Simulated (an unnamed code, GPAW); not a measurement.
## Rh chain with one Zn atom in line: current against bias, fitted and tested on a withheld row

System: Rh chain with one Zn atom in line, 16 Rh and 1 Zn in the cell. Cell as run: a = 9.000, b = 9.000, c = 39.287 Å, angles 90.0, 90.0, 90.0°, 17 atoms.

Method: unnamed-code plane waves; relaxation of the junction with the lead ends held; PAW set soft_1; GPAW LCAO, PAW setups; Landauer transmission from Green's functions with principal layers (ASE), zero bias (GPAW 26.7.0). Settings shared by all rows: DZP basis, PBE, grid spacing 0.2 Å, smearing width 0.1 eV, energies (-2, 2, 0.025) eV, broadening 0.0001 eV, 1×1×2 SCF mesh, 10 k-points along the leads, period 11.5 Å, temperature 300 K. The run had no spin polarisation, so a magnetic state, which chains and small molecules with open shells often have, wasn't tested. The currents use the zero-bias T(E) throughout, which holds only while the bias is small against the distance to the nearest feature. Within about eight thermal energies of the Fermi level ln T(E) bends sharply from one computed energy to the next, or the lead's channel count changes, so the thermal averages, above all the thermopower, rest on an interpolation that may be rough.

Current through one cell, from the zero-bias transmission. not self-consistent under bias; the bias window is split evenly.

Results; the value marked ? is withheld:

```csv
bias (V),current (μA)
0.1,8.2
0.2,16.8
0.5,?
1,81.5
1.5,114.6
2,148.6
```

Q: What current should the row at bias = 0.5 V hold? Fit a suitable law to the other rows.

**Law.** With a transmission fixed at zero bias and a window split evenly, the current is odd in the bias: the first term is the conductance and the next ones follow the change of the transmission across the window. In symbols, I = c1 V + c3 V³ + c5 V⁵, with current in μA.

**Fit.** Least squares on 5 rows gives c1 = 86.71, c3 = -6.3652 and c5 = 0.81473.

```csv
bias (V),computed,fit,computed − fit
0.1,8.2,8.66,-0.46
0.2,16.8,17.29,-0.49
1,81.5,81.16,0.34
1.5,114.6,114.77,-0.17
2,148.6,148.57,0.03
```

In this fit the linear term is a conductance of 1.12 G₀ (G₀ = 77.48 μS).

**Prediction.** At bias = 0.5 V the law predicts 42.58 μA. The computed value is 43.8 μA, 1.22 above the prediction (2.9 % of it). The row lies between fitted rows, so this is an interpolation. The miss is 3.5 times the rms residual of the fit, 0.35.

Measured cost: 6.3 min on 1 thread of Arm Neoverse V1, shared host (GPAW, transmission, PBE, LCAO, ZnRh16, 17 atoms, k-mesh 1×1×2, basis dzp, transverse mesh 1×1).

[Logs are printed without paths, hosts, clocks, repeated set-up lines and the standing remarks that a program may print on its own settings, such as how far it seeks lower states.]

[Hosts, paths, dates, database ids (printed as entryN), source tags and the programs' standing remarks are cut or masked in the printed files.]
